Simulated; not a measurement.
## YI3 monolayer in a perpendicular field

The cell holds 8 atoms: 6 I and 2 Y. Cell: a = 7.473 Å, b = 7.473 Å, c = 21.521 Å, α = 90.0°, β = 90.0°, γ = 120.0°. Vacuum lies along c.

```yaml
method: plane-wave DFT, PBE-D3(BJ), built-in PAW (set soft_1); PAW set soft_1 (and 1 further level or step)
program: unnamed code
settings_of_one_run: cutoff 420 eV, 6×6×1 k-mesh, smearing width 0.02585 eV, 1 layers, stack YI3 monolayer, PAW set soft 1
cost: 4 runs, 4.1 min in all on 4 threads of Arm Neoverse V2, shared host (the runs of this entry)
notes: The program’s warnings: xc potential rough in thin density. Semilocal functionals give gaps that are too small, and excitons are not included. Spin-orbit coupling is left out, which matters for the bands of elements this heavy.
gap_without_field: 2.85 eV
ionisation_energy_upper_face: 6.44 eV
electron_affinity_upper_face: 3.60 eV
equivalent_conductor_thickness_atoms_held: 5.32 Å
```

The induced dipole equals that of a perfect conductor 5.32 Å thick, while the outer atoms lie 3.52 Å apart; an out-of-plane ε follows only once a thickness t is chosen, by 1 − 1/ε = 5.32 Å / t. The gap stays within 0.01 eV of 2.85 eV over the fields run, up to 0.1 V/Å in size.

[Logs are printed without paths, hosts, clocks, repeated set-up lines and the standing remarks that a program may print on its own settings, such as how far it seeks lower states.]

[Hosts, paths, dates, database ids (printed as entryN), source tags and the programs' standing remarks are cut or masked in the printed files.]

[Maps of the electrostatic potential energy from the program leave out the sawtooth potential of an applied field or a dipole correction, so their vacuum need not be flat; planar profiles and work functions include it.]
